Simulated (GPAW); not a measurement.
# Work function of SbI3 monolayer at several levels, part 2 of 2

Aim: the work function of both faces of SbI3 monolayer, and its spread over functionals and bases. Where a layer proves gapped, the work function hangs on where the smearing puts the Fermi level, and the band edges take its place.

GPAW 26.7.0; GPAW, PAW setups; layer in a repeated cell with vacuum, relaxation of atoms and in-plane cell (the session's first sound run).

So far, upper work function (eV): step 3 (the slab's potential, PBE, GPAW) 5.09; step 4 (self-consistent run: xc = "vdW-DF2", GPAW, PAW setups, GPAW) 5.42; step 5 (self-consistent run: xc = "RPBE") 4.96; step 6 (self-consistent run: xc = "LDA") 5.39; step 7 (OptPBE vdW: xc = "optPBE-vdW", GPAW, PAW setups, GPAW) 5.29.

### 8. Self-consistent run: xc = "revPBE"

Level of this step: GPAW, PAW setups; slab in vacuum (GPAW).

The same geometry under revPBE, to see how far the functional moves the levels against the vacuum.

run.py reads:

```python
import json
import numpy as np
from ase import Atoms
from gpaw import GPAW, PW

slab = Atoms(
    ['I', 'I', 'I', 'Sb', 'Sb', 'I', 'I', 'I'],
    positions=[
        [4.95158, -0.00000, 8.00000],
        [-2.47579, 4.28820, 8.00000],
        [1.35459, 2.34622, 8.00000],
        [-0.00000, 4.42294, 9.79033],
        [3.83039, 2.21148, 9.79033],
        [2.70918, -0.00000, 11.58066],
        [-1.35459, 2.34622, 11.58066],
        [2.47579, 4.28820, 11.58066]],
    cell=[[7.66077, -0.0, 0.0], [-3.83038, 6.63442, 0.0], [0.0, 0.0, 19.5807]],
    pbc=[True, True, False])

slab.calc = GPAW(mode=PW(400), xc='revPBE', kpts={'size': (6, 6, 1), 'gamma': True},
                 occupations={'name': 'fermi-dirac', 'width': 0.05}, nbands='160%',
                 convergence={'density': 1e-05}, maxiter=200,
                 poissonsolver={'dipolelayer': 'xy'},
                 symmetry={'tolerance': 1e-3}, txt='slab.txt')
result = {}
energy = slab.get_potential_energy()
fermi = slab.calc.get_fermi_level()
v = slab.calc.get_electrostatic_potential().mean((0, 1)) - fermi
n = slab.calc.get_pseudo_density().mean((0, 1))
L = slab.cell[2, 2]
z = np.arange(len(v)) * L / len(v)
low, high = slab.positions[:, 2].min(), slab.positions[:, 2].max()
below, above = np.interp([low - 5.8, high + 5.8], z, v)
slopes = [np.interp(x, z, np.gradient(v, z)) for x in (low - 5.8, high + 5.8)]
eps = np.array([[slab.calc.get_eigenvalues(k, s) for k in range(len(slab.calc.get_ibz_k_points()))]
                for s in range(slab.calc.get_number_of_spins())]) - fermi
top, bottom = eps[eps < 0].max(), eps[eps > 0].min()
dipole = slab.get_dipole_moment()[2]
print(f'energy {energy:.4f} eV, Fermi level {fermi:.4f} eV, dipole {dipole:.5f} e A')
print(f'potential 5.8 A off the faces, from the Fermi level: lower {below:.4f} eV, upper {above:.4f} eV')
print(f'slope of the potential there: lower {slopes[0]:.5f}, upper {slopes[1]:.5f} eV/A')
print(f'nearest levels on the mesh: {top:.4f} and {bottom:.4f} eV')
print('magnetic moment', round(slab.get_magnetic_moment(), 3))
result.update(energy=energy, fermi=fermi, dipole=dipole, below=below, above=above, slopes=slopes, edges=[top, bottom],
              z=z.tolist(), v=v.tolist(), n=n.tolist(), positions=slab.positions.tolist(),
              forces=slab.get_forces(apply_constraint=False).tolist(), moments=slab.get_magnetic_moments().tolist())
json.dump(result, open('result.json', 'w'))
```

On the command line:

```bash
> OMP_NUM_THREADS=1 OPENBLAS_NUM_THREADS=1 python run.py
```

The program printed:

```text
energy -18.6846 eV, Fermi level -2.1526 eV, dipole -0.00089 e A
potential 5.8 A off the faces, from the Fermi level: lower 4.9959 eV, upper 5.0011 eV
slope of the potential there: lower -0.00007, upper 0.00007 eV/A
nearest levels on the mesh: -1.1803 and 1.1005 eV
magnetic moment 0.0
```

Run time: 2.8 min. Hardware: 1 thread of Arm Neoverse V1, shared host; peak memory 0.51 GiB.

Numbers from this step:

```yaml
dipole_along_the_normal: -8.92e-4 e·Å
levels_nearest_the_fermi_level_on_the_mesh: -1.180, 1.101 eV from the Fermi level
upper_work_function: 5.001 eV
lower_work_function: 4.996 eV
upper_ionisation_energy: 6.181 eV
```

Table of electrostatic potential energy of an electron (without an applied field's), less the Fermi level, planar mean by z:

z (Å), electrostatic potential energy of an electron (without an applied field's), less the Fermi level, planar mean (eV) and a bar from the least value:
```
      0.0        5.0 ##############################
      0.5        5.0 ##############################
      1.0        5.0 ##############################
      1.5        5.0 ##############################
      2.0        5.0 ##############################
      2.5        5.0 ##############################
      3.0        5.0 ##############################
      3.5        5.0 ##############################
      4.0        5.0 ##############################
      4.5        5.0 ##############################
      5.0        5.0 ##############################
      5.5        5.0 ##############################
      6.0        4.9 ##############################
      6.5        4.4 #############################
      7.0        2.6 ##########################
      7.5       -4.1 ##############
      8.0      -12.1 
      8.5       -5.1 ############
      9.0       -0.8 ####################
      9.5       -4.5 #############
     10.0       -5.3 ############
     10.5       -1.0 ####################
     11.0       -3.7 ###############
     11.5      -11.9 
     12.0       -5.8 ###########
     12.5        2.0 #########################
     13.0        4.3 #############################
     13.5        4.8 ##############################
     14.0        5.0 ##############################
     14.5        5.0 ##############################
     15.0        5.0 ##############################
     15.5        5.0 ##############################
     16.0        5.0 ##############################
     16.5        5.0 ##############################
     17.0        5.0 ##############################
     17.5        5.0 ##############################
     18.0        5.0 ##############################
     18.5        5.0 ##############################
     19.0        5.0 ##############################
```

The highest filled level lies 1.18 eV under the Fermi level, so the ionisation energy from the upper face is 5.001 + 1.18 = 6.181 eV, against 6.268 eV in the base run.

### 9. Real-space grid: mode = "fd"

A real-space grid is a second complete basis, so it checks the plane-wave result.

run.py, as its differences from that of step 8:

```diff
@@ -3,3 +3,3 @@
 from ase import Atoms
-from gpaw import GPAW, PW
+from gpaw import GPAW
 
@@ -19,3 +19,3 @@
 
-slab.calc = GPAW(mode=PW(400), xc='revPBE', kpts={'size': (6, 6, 1), 'gamma': True},
+slab.calc = GPAW(mode='fd', h=0.18, xc='PBE', kpts={'size': (6, 6, 1), 'gamma': True},
                  occupations={'name': 'fermi-dirac', 'width': 0.05}, nbands='160%',
```

The program printed:

```text
energy -20.7119 eV, Fermi level -5.0855 eV, dipole -0.00140 e A
potential 5.8 A off the faces, from the Fermi level: lower 5.0829 eV, upper 5.0882 eV
slope of the potential there: lower -0.00001, upper 0.00001 eV/A
nearest levels on the mesh: -1.1786 and 1.0629 eV
magnetic moment 0.0
```

The job ended after 12 min (1 thread; peak memory 2 GiB).

This step gave:

- dipole along the normal: -0.001402 e·Å
- levels nearest the Fermi level on the mesh: -1.179, 1.063 eV from the Fermi level
- upper work function: 5.088 eV
- lower work function: 5.083 eV
- upper ionisation energy: 6.267 eV

The highest filled level lies 1.18 eV under the Fermi level, so the ionisation energy from the upper face is 5.088 + 1.18 = 6.267 eV, against 6.268 eV in the base run.

### 10. Atomic orbitals: mode = "lcao"

Atom-centred orbitals end a few angstrom from the surface, which tests how much the density's tail matters.

run.py, as its differences from that of step 9:

```diff
@@ -19,4 +19,4 @@
 
-slab.calc = GPAW(mode='fd', h=0.18, xc='PBE', kpts={'size': (6, 6, 1), 'gamma': True},
-                 occupations={'name': 'fermi-dirac', 'width': 0.05}, nbands='160%',
+slab.calc = GPAW(mode='lcao', basis='dzp', h=0.18, xc='PBE', kpts={'size': (6, 6, 1), 'gamma': True},
+                 occupations={'name': 'fermi-dirac', 'width': 0.05}, nbands='120%',
                  convergence={'density': 1e-05}, maxiter=200,
```

The program printed:

```text
energy -17.5851 eV, Fermi level -4.8203 eV, dipole -0.00140 e A
potential 5.8 A off the faces, from the Fermi level: lower 4.8177 eV, upper 4.8229 eV
slope of the potential there: lower 0.00000, upper 0.00000 eV/A
nearest levels on the mesh: -1.1827 and 1.0720 eV
magnetic moment 0.0
```

Elapsed: 29 s, on 1 thread; peak memory 0.58 GiB.

Numbers from this step:

```
levels nearest the Fermi level on the mesh : -1.183, 1.072 eV from the Fermi level
upper work function                        : 4.823 eV
lower work function                        : 4.818 eV
upper ionisation energy                    : 6.006 eV
```

The highest filled level lies 1.18 eV under the Fermi level, so the ionisation energy from the upper face is 4.823 + 1.18 = 6.006 eV, against 6.268 eV in the base run.

### 11. Cost and result by level

Times are for 1 thread of Arm Neoverse V1, shared host. The series side by side:

```
no.         run  upper ionisation energy (eV)     time  memory (GiB)
  1          pw                         6.268  2.9 min          0.51
  2     vdW DF2                         6.597  3.5 min           1.1
  3        RPBE                         6.184  2.9 min          0.51
  4         LDA                         6.515  2.7 min           0.5
  5  optPBE vdW                         6.464  3.1 min           1.1
  6      revPBE                         6.181  2.8 min          0.51
  7          fd                         6.267   12 min           2.0
  8        lcao                         6.006     29 s          0.58
```

### 12. Side by side

Results and costs are gathered.

This step: comparison of work functions, dipole and cost (GPAW 26.7.0).

Ladder, by row:

```
      step  code  work function, upper (eV)  work function, lower (eV)  dipole (e Å)  wall time (s)  peak memory (GiB)  threads
        pw  GPAW                      5.094                      5.089      -8.92e-4          176.1               0.51        1
   vdW-DF2  GPAW                      5.419                      5.414      -8.92e-4          209.1               1.11        1
      RPBE  GPAW                      4.962                      4.957      -8.92e-4          176.2               0.51        1
       LDA  GPAW                      5.386                      5.381      -8.92e-4          159.4                0.5        1
optPBE-vdW  GPAW                      5.286                      5.281      -8.91e-4          184.1               1.11        1
    revPBE  GPAW                      5.001                      4.996      -8.92e-4          169.8               0.51        1
        fd  GPAW                      5.088                      5.083     -0.001402          747.1               1.97        1
      lcao  GPAW                      4.823                      4.818     -0.001402          28.88               0.58        1
```

### 13. Summary of results

```
work function, upper and lower face (Fermi level placed in the gap by the smearing) : 5.094 and 5.089 eV
ionisation energy from the upper face (highest filled level on the mesh)            : 6.27 eV
electron affinity from the upper face (lowest empty Kohn-Sham level on the mesh)    : 4.03 eV
dipole along the normal                                                             : -8.9e-4 e Å, near the numerical noise
```

With plane waves and PBE the ionisation energy from the upper face is 6.27 eV and the Kohn-Sham electron affinity 4.03 eV. The levels nearest the Fermi level on the mesh lie 2.24 eV apart, so the slab is gapped there: the smearing puts the Fermi level inside the gap, and from either face the ionisation energy is the work function plus 1.2 eV. Both are Kohn-Sham levels on the mesh, and semilocal gaps are too small, so the affinity tends to come out too large and the ionisation energy too small. Work functions of a gapped slab move with the place of the Fermi level in the gap; over the runs without a planted fault the highest filled level on the mesh lies 6.01 (lcao) to 6.60 eV (vdW-DF2) under the upper vacuum level. The starting lattice was a guess from atomic radii; the relaxation moved it by 11 %. With elements this heavy, spin-orbit coupling can move band edges by tenths of an eV. The small printed dipole stands for a step of 3.2 meV from the lower to the upper face, and the probes find 5.2 meV; values this small are near the numerical noise of both. The layer's cell and atoms come from the relaxation; spin-orbit coupling and temperature are left out.

[Logs are printed without paths, hosts, clocks, repeated set-up lines and the standing remarks that a program may print on its own settings, such as how far it seeks lower states.]

[Hosts, paths, dates, database ids (printed as entryN), source tags and the programs' standing remarks are cut or masked in the printed files.]
